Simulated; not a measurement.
# Simulated STM of Nb(100)-(2x1)-Mn, top site, part 3 of 3

What would an STM show on Nb(100)-(2x1)-Mn, top site at several biases?

Plane-wave DFT, PBE, built-in PAW (the session's first sound run).

So far, work function, upper face (eV): step 2 (relaxing the slab) 3.42.

### 3. Band densities for the images (continued)

Level of this step: plane-wave DFT, PBE, built-in PAW; Tersoff-Hamann images.

Band density in the ca plane at fractional y = 0.000, with atoms of Nb and Mn within 0.2 Å of it.

Values in units of 1e-2 Å⁻³, 10 rows by 16 columns, each cell a mean:
```
0.9 0.4 0.1 0.4 0.3 0.1 0.5 0.6 0.3 1.3 0.2 0.0 0.0 0.0 0.0 0.0
0.2 0.1 0.1 0.1 0.1 0.1 0.2 0.2 0.1 0.1 0.1 0.0 0.0 0.0 0.0 0.0
0.1 0.1 0.1 0.1 0.1 0.1 0.1 0.1 0.1 0.0 0.0 0.0 0.0 0.0 0.0 0.0
0.3 0.2 0.1 0.1 0.1 0.1 0.2 0.2 0.0 0.0 0.0 0.0 0.0 0.0 0.0 0.0
1.0 0.4 0.1 0.3 0.2 0.1 0.6 0.4 0.0 0.0 0.0 0.0 0.0 0.0 0.0 0.0
0.9 0.4 0.1 0.3 0.2 0.1 0.5 0.4 0.0 0.0 0.0 0.0 0.0 0.0 0.0 0.0
0.2 0.2 0.1 0.1 0.1 0.1 0.1 0.2 0.1 0.0 0.0 0.0 0.0 0.0 0.0 0.0
0.1 0.1 0.1 0.1 0.1 0.1 0.1 0.1 0.1 0.0 0.0 0.0 0.0 0.0 0.0 0.0
0.3 0.2 0.1 0.2 0.2 0.1 0.3 0.3 0.2 0.2 0.1 0.0 0.0 0.0 0.0 0.0
1.1 0.5 0.1 0.4 0.3 0.1 0.6 0.6 0.3 2.3 0.2 0.0 0.0 0.0 0.0 0.0
```
Columns run along c (16.0 Å, from fractional 0.31 to 0.91 of the cell), rows up along a (6.6 Å). Atoms in or near the plane, at fractional coordinates: Nb at (0.32, 0.00), Nb at (0.32, 0.50), Nb at (0.44, 0.00), Nb at (0.44, 0.50), Nb at (0.56, 0.00), Nb at (0.56, 0.50), Mn at (0.66, 0.00).

Band density in the ca plane at fractional y = 0.000, with atoms of Nb and Mn within 0.2 Å of it.

Values in Å⁻³, 10 rows by 16 columns, each cell a mean:
```
0.08 0.04 0.02 0.05 0.03 0.02 0.07 0.07 0.04 0.15 0.02 0.00 0.00 0.00 0.00 0.00
0.02 0.02 0.02 0.02 0.02 0.01 0.02 0.03 0.02 0.01 0.01 0.00 0.00 0.00 0.00 0.00
0.01 0.01 0.01 0.02 0.02 0.01 0.01 0.02 0.01 0.00 0.00 0.00 0.00 0.00 0.00 0.00
0.04 0.03 0.02 0.03 0.02 0.02 0.03 0.03 0.01 0.00 0.00 0.00 0.00 0.00 0.00 0.00
0.10 0.05 0.01 0.05 0.03 0.02 0.08 0.06 0.01 0.00 0.00 0.00 0.00 0.00 0.00 0.00
0.08 0.05 0.02 0.05 0.03 0.02 0.07 0.06 0.01 0.00 0.00 0.00 0.00 0.00 0.00 0.00
0.02 0.02 0.02 0.02 0.02 0.01 0.02 0.02 0.01 0.00 0.00 0.00 0.00 0.00 0.00 0.00
0.01 0.01 0.01 0.02 0.02 0.01 0.02 0.02 0.01 0.00 0.00 0.00 0.00 0.00 0.00 0.00
0.03 0.02 0.02 0.03 0.02 0.01 0.03 0.04 0.03 0.02 0.01 0.00 0.00 0.00 0.00 0.00
0.09 0.05 0.02 0.06 0.03 0.02 0.07 0.07 0.04 0.26 0.03 0.00 0.00 0.00 0.00 0.00
```
Columns run along c (16.0 Å, from fractional 0.31 to 0.91 of the cell), rows up along a (6.6 Å). Atoms in or near the plane, at fractional coordinates: Nb at (0.32, 0.00), Nb at (0.32, 0.50), Nb at (0.44, 0.00), Nb at (0.44, 0.50), Nb at (0.56, 0.00), Nb at (0.56, 0.50), Mn at (0.66, 0.00).

By hand: a state at energy E under a flat barrier decays with κ = 0.512 √(barrier in eV) Å⁻¹. For the window at +0.05 V the mean barrier is 3.44 − (+0.03) = 3.41 eV, so κ = 0.95 Å⁻¹ for states at the zone centre; the fit gives 1.05 Å⁻¹. It is larger, as for states with momentum along the surface, which decay faster.

Over the biases and setpoints the corrugation runs from 0.58 to 1.8 Å.

### 4. Varying the input

A run with a changed input: it repeats the earlier run that gave the images with kpoints.mp_grid.grid from [10, 18, 1] to [3, 5, 1]; its output block differs too.

Contents of input.yaml:

```yaml
crystal:
  lattice:
    - [6.6, 0.0, 0.0]
    - [0.0, 3.3, 0.0]
    - [0.0, 0.0, 26.6900058252]
  atoms:
    - { symbol: Nb, position: [0.0, 0.0, 0.3184712681] }
    - { symbol: Nb, position: [0.5, 0.0, 0.3184712681] }
    - { symbol: Nb, position: [0.25, 0.5, 0.3802921613] }
    - { symbol: Nb, position: [0.75, 0.5, 0.3802921613] }
    - { symbol: Nb, position: [0.0, 0.0, 0.4419470018] }
    - { symbol: Nb, position: [0.5, 0.0, 0.4422444777] }
    - { symbol: Nb, position: [0.2518870679, 0.5, 0.5050303925] }
    - { symbol: Nb, position: [0.7481129321, 0.5, 0.5050303925] }
    - { symbol: Nb, position: [0.0, 0.0, 0.5647014911] }
    - { symbol: Nb, position: [0.5, 0.0, 0.5594074767] }
    - { symbol: Mn, position: [0.0, 0.0, 0.6565664052], spin: 3.5 }
magnetization:
  spin_polarized: true
kpoints:
  mp_grid: { grid: [3, 5, 1] }
hamiltonian:
  xc: pbe
scf:
  occupations: { method: fermi_dirac, width: 0.05 }
  convergence: { dr2_threshold: 1.0e-09 }
  n_extra_bands: 23
efield:
  axis: 3
  dipole_correction: true
  ramp_position: 0.97
  ramp_width: 0.06
output:
  band_densities: [{ e_range: [-0.4, 0] }, { e_range: [0, 0.4] }]
  write_potential: true
  write_density: true
  volumetric_format: npy
```

The run is started by

```
$ dft run input.yaml --threads 4 --pin off --max-ram 6144MiB --backend cpu --events-out ev --progress --plain --runs-dir out
```

Numbers of over 12 decimals in the logs are rounded to 6 here.

Output:

```text
[...]
Crystal: 11 atoms, lattice volume = 581.308 Å³
Basis set: ecut = 420 eV, 11405 PW (Γ)
Bands: 96, of which v1, the nominal top of the filled ones, is band 73 counted from 1 (72 counted from 0)
Symmetry: 4 space group operations
k-points: 6 of 15
[...]
Starting moments: Σ|m| = 3.5 μB on 1 of 11 sites
[...]
SCF iter   1: F=—  HF=-49425.186731 eV  |F-HF|=—  |Δ(HF+E_count)|=         —  Δρ=3.25e-2 (↑3.25e-2 ↓3.20e-2)  dr2=1.47e2  dr2_m=1.50e0  M=4.386 μB ∫|m|=4.937 μB  β_m=1.00  ethr=3.10e-3  p=-0.000 e·Å  D=-1.87e-8 V/Å  ΔV_dip=0.00 eV  dr2_dipole=2.65e-1  V_vac-E_F(+/−)=6.50/6.50 eV  ⟨swp⟩=9.9  Hψ=5721  notcnv=0  defer=8
[...]
SCF iter  18: F=-49413.103087 eV  HF=-49413.103087 eV  |F-HF|=1.46e-10  |Δ(HF+E_count)|=  1.16e-10  Δρ=7.60e-8 (↑7.60e-8 ↓6.65e-8)  dr2=1.75e-10  dr2_m=1.66e-11  M=3.617 μB ∫|m|=5.735 μB  ethr=1.00e-12  p=0.026 e·Å  D=8.06e-3 V/Å  ΔV_dip=-0.22 eV  dr2_dipole=2.89e-11  V_vac-E_F(+/−)=3.46/3.67 eV  ⟨swp⟩=15.9  Hψ=5209  notcnv=0
SCF 1 converged in 18 iterations: F = -49413.103087 eV  dr2 = 1.75e-10
[...]
SCF converged after 18 iterations
Magnetization: 3.6169 μB (74.3085 up, 70.6915 down)
Absolute magnetization: 5.7373 μB (∫|ρ↑−ρ↓|, with the PAW one-centre terms)
[...]
Per-site moments (μB) at R_I (Å): [(-0.013380, 1.178877), (-0.052492, 1.178877), (-0.00930458, 1.177823), (-0.00930458, 1.177823), (0.033044, 1.177823), (0.026360, 1.179713), (0.036457, 1.130461), (0.036457, 1.130461), (-0.435328, 1.011398), (-0.111618, 1.130461), (3.792483, 1.011398)]
Free energy (F): -49413.103087 eV
[...]
Internal energy: -49413.007810 eV  (E = F + TS)
E sigma→0 (E₀):  -49413.055448 eV
Entropy (-TS):   -0.095278 eV (-8.662 meV/atom)
Fermi energy:    3.686489 eV
Dipole field:    D = 0.008052 V/Å  (p = 0.025869 e·Å, saw-weighted, corrected)
Work function:   Φ+ = 3.4565 eV   Φ− = 3.6714 eV
[...]
--- Band table (eV; the first three rows and the last of 12) ---
  k-point 0 ↑: bands = [... 69 lower, 3.3371, 3.6164, 3.7665, 3.8803, 3.8826, 4.0984, 4.1068, 4.1222, ... 19 higher]
  k-point 1 ↑: bands = [... 69 lower, 3.1634, 3.3450, 3.4039, 3.4997, 3.6994, 3.8126, 3.9139, 4.0792, ... 19 higher]
  k-point 2 ↑: bands = [... 69 lower, 3.1159, 3.2767, 3.3435, 3.4914, 3.6980, 3.7430, 4.0276, 4.3826, ... 19 higher]
  k-point 5 ↓: bands = [... 69 lower, 3.4648, 3.5842, 3.8879, 3.9658, 4.1436, 4.2696, 4.3692, 4.5123, ... 19 higher]
--- Band densities, each state counted as filled ---
  window                                       electrons  max residual (eV)  cut levels
  e_range: [-0.4, 0]                 2.466667 + 3.533333             3.7e-6           0
  e_range: [0, 0.4]                  2.866667 + 3.066667             7.2e-6           0
```

It took 42 s on 4 threads of Arm Neoverse V2, shared host; peak memory 1.7 GiB.

```
                                                   quantity  this run  earlier run  difference
                             work function, upper face (eV)     3.456        3.437       0.020
                             work function, lower face (eV)     3.671        3.718      -0.047
                              dipole along the normal (e·Å)   0.02587      0.03391     -0.0080
                                          total moment (μB)     3.617        3.744       -0.13
                             decay constant at -0.4 V (Å⁻¹)     1.033        1.023       0.010
               corrugation at -0.4 V, setpoint from 3 Å (Å)     1.672        1.720      -0.048
corrugation at -0.4 V, setpoint from 3 Å, polarised tip (Å)     1.661        1.653      0.0079
                             decay constant at +0.4 V (Å⁻¹)     1.022        1.017      0.0049
               corrugation at +0.4 V, setpoint from 3 Å (Å)     1.261        1.400       -0.14
```

What moves beyond 0.01 in its unit (for the dipole 0.5 % and 5e-5 e·Å, for corrugations under 0.1 Å a tenth of their size): dipole along the normal (-0.00805 e·Å), corrugation at +0.4 V, setpoint from 3 Å (-0.139 Å), total moment (-0.127 μB), corrugation at -0.4 V, setpoint from 3 Å (-0.0483 Å) and work function, lower face (-0.0469 eV), among others.

The change shows in the results, which are not taken further.

### 5. A changed input

An input spoilt on purpose, to show how the run answers: it repeats the earlier run that gave the images with crystal.atoms[0].symbol from Nb to NBx, and scf.max_iter set to 50; its output block differs too.

input.yaml: that of step 4 with these lines changed.

```diff
@@ -6,3 +6,3 @@
   atoms:
-    - { symbol: Nb, position: [0.0, 0.0, 0.3184712681] }
+    - { symbol: NBx, position: [0.0, 0.0, 0.3184712681] }
     - { symbol: Nb, position: [0.5, 0.0, 0.3184712681] }
@@ -20,3 +20,3 @@
 kpoints:
-  mp_grid: { grid: [3, 5, 1] }
+  mp_grid: { grid: [10, 18, 1] }
 hamiltonian:
@@ -27,2 +27,3 @@
   n_extra_bands: 23
+  max_iter: 50
 efield:
```

Output:

```text
Error: YAML parse error: error: line 7 column 17: `NBx` is not an element symbol (H … Og, case-exact)
 --> <input>:7:17
  |
5 |     - [0.0, 0.0, 26.6900058252]
6 |   atoms:
7 |     - { symbol: NBx, position: [0.0, 0.0, 0.3184712681] }
  |                 ^ `NBx` is not an element symbol (H … Og, case-exact)
8 |     - { symbol: Nb, position: [0.5, 0.0, 0.3184712681] }
9 |     - { symbol: Nb, position: [0.25, 0.5, 0.3802921613] }
  |
```

It took 0.02 s on 4 threads; peak memory 0.02 GiB.

The program refused the input before any cycle.

The program's message: “Error: YAML parse error: error: line 7 column 17: `NBx` is not an element symbol (H … Og, case-exact)”

The fault put into the input: an unknown element.

### 6. Summary of results

* work function: 3.44 eV
* filled states, sample bias -0.05 V, setpoint the mean density at 3 Å: corrugation 1.8 Å, highest 1.6 Å off the nearest upper atom (Mn)
* filled states, sample bias -0.05 V, setpoint the mean density at 5 Å: corrugation 0.79 Å, highest 1.6 Å off the nearest upper atom (Mn)
* filled states, sample bias -0.4 V, setpoint the mean density at 3 Å: corrugation 1.7 Å, highest over Mn
* filled states, sample bias -0.4 V, setpoint the mean density at 5 Å: corrugation 0.77 Å, highest over Mn
* filled states, sample bias -1.2 V, setpoint the mean density at 3 Å: corrugation 1.5 Å, highest over Mn
* filled states, sample bias -1.2 V, setpoint the mean density at 5 Å: corrugation 0.76 Å, highest over Mn
* empty states, sample bias +0.05 V, setpoint the mean density at 3 Å: corrugation 1.8 Å, highest over Mn
* empty states, sample bias +0.05 V, setpoint the mean density at 5 Å: corrugation 0.68 Å, highest over Mn
* empty states, sample bias +0.4 V, setpoint the mean density at 3 Å: corrugation 1.4 Å, highest over Mn
* empty states, sample bias +0.4 V, setpoint the mean density at 5 Å: corrugation 0.58 Å, highest over Mn
* empty states, sample bias +1.2 V, setpoint the mean density at 3 Å: corrugation 1.4 Å, highest over Mn
* empty states, sample bias +1.2 V, setpoint the mean density at 5 Å: corrugation 0.62 Å, highest over Mn

**Reading.** The bright spots lie over a site between the upper atoms or, by bias and height, over Mn in the filled states and over Mn in the empty states, with corrugations from 0.58 to 1.8 Å. Between 3 and 5 Å the density falls as exp(−2κz) with κ from 0.85 to 1.07 Å⁻¹, so the current drops by a factor of 5.5 to 8.4 per ångström. A spin-polarised tip changes the corrugation; over all biases run the largest change is from 1.4 to 1.7 Å. Windows of 0.1 eV or less hold few states of the mesh, so their images are sensitive to sampling. The Tersoff-Hamann model takes an s-wave tip and leaves out forces between tip and sample. The in-plane cell was held at the value typed in, not relaxed. The magnetic order is the one reached from the typed start; other orders were not compared. Spin-orbit coupling is left out.

[Logs are printed without paths, hosts, clocks, repeated set-up lines and the standing remarks that a program may print on its own settings, such as how far it seeks lower states.]

[Hosts, paths, dates, database ids (printed as entryN), source tags and the programs' standing remarks are cut or masked in the printed files.]
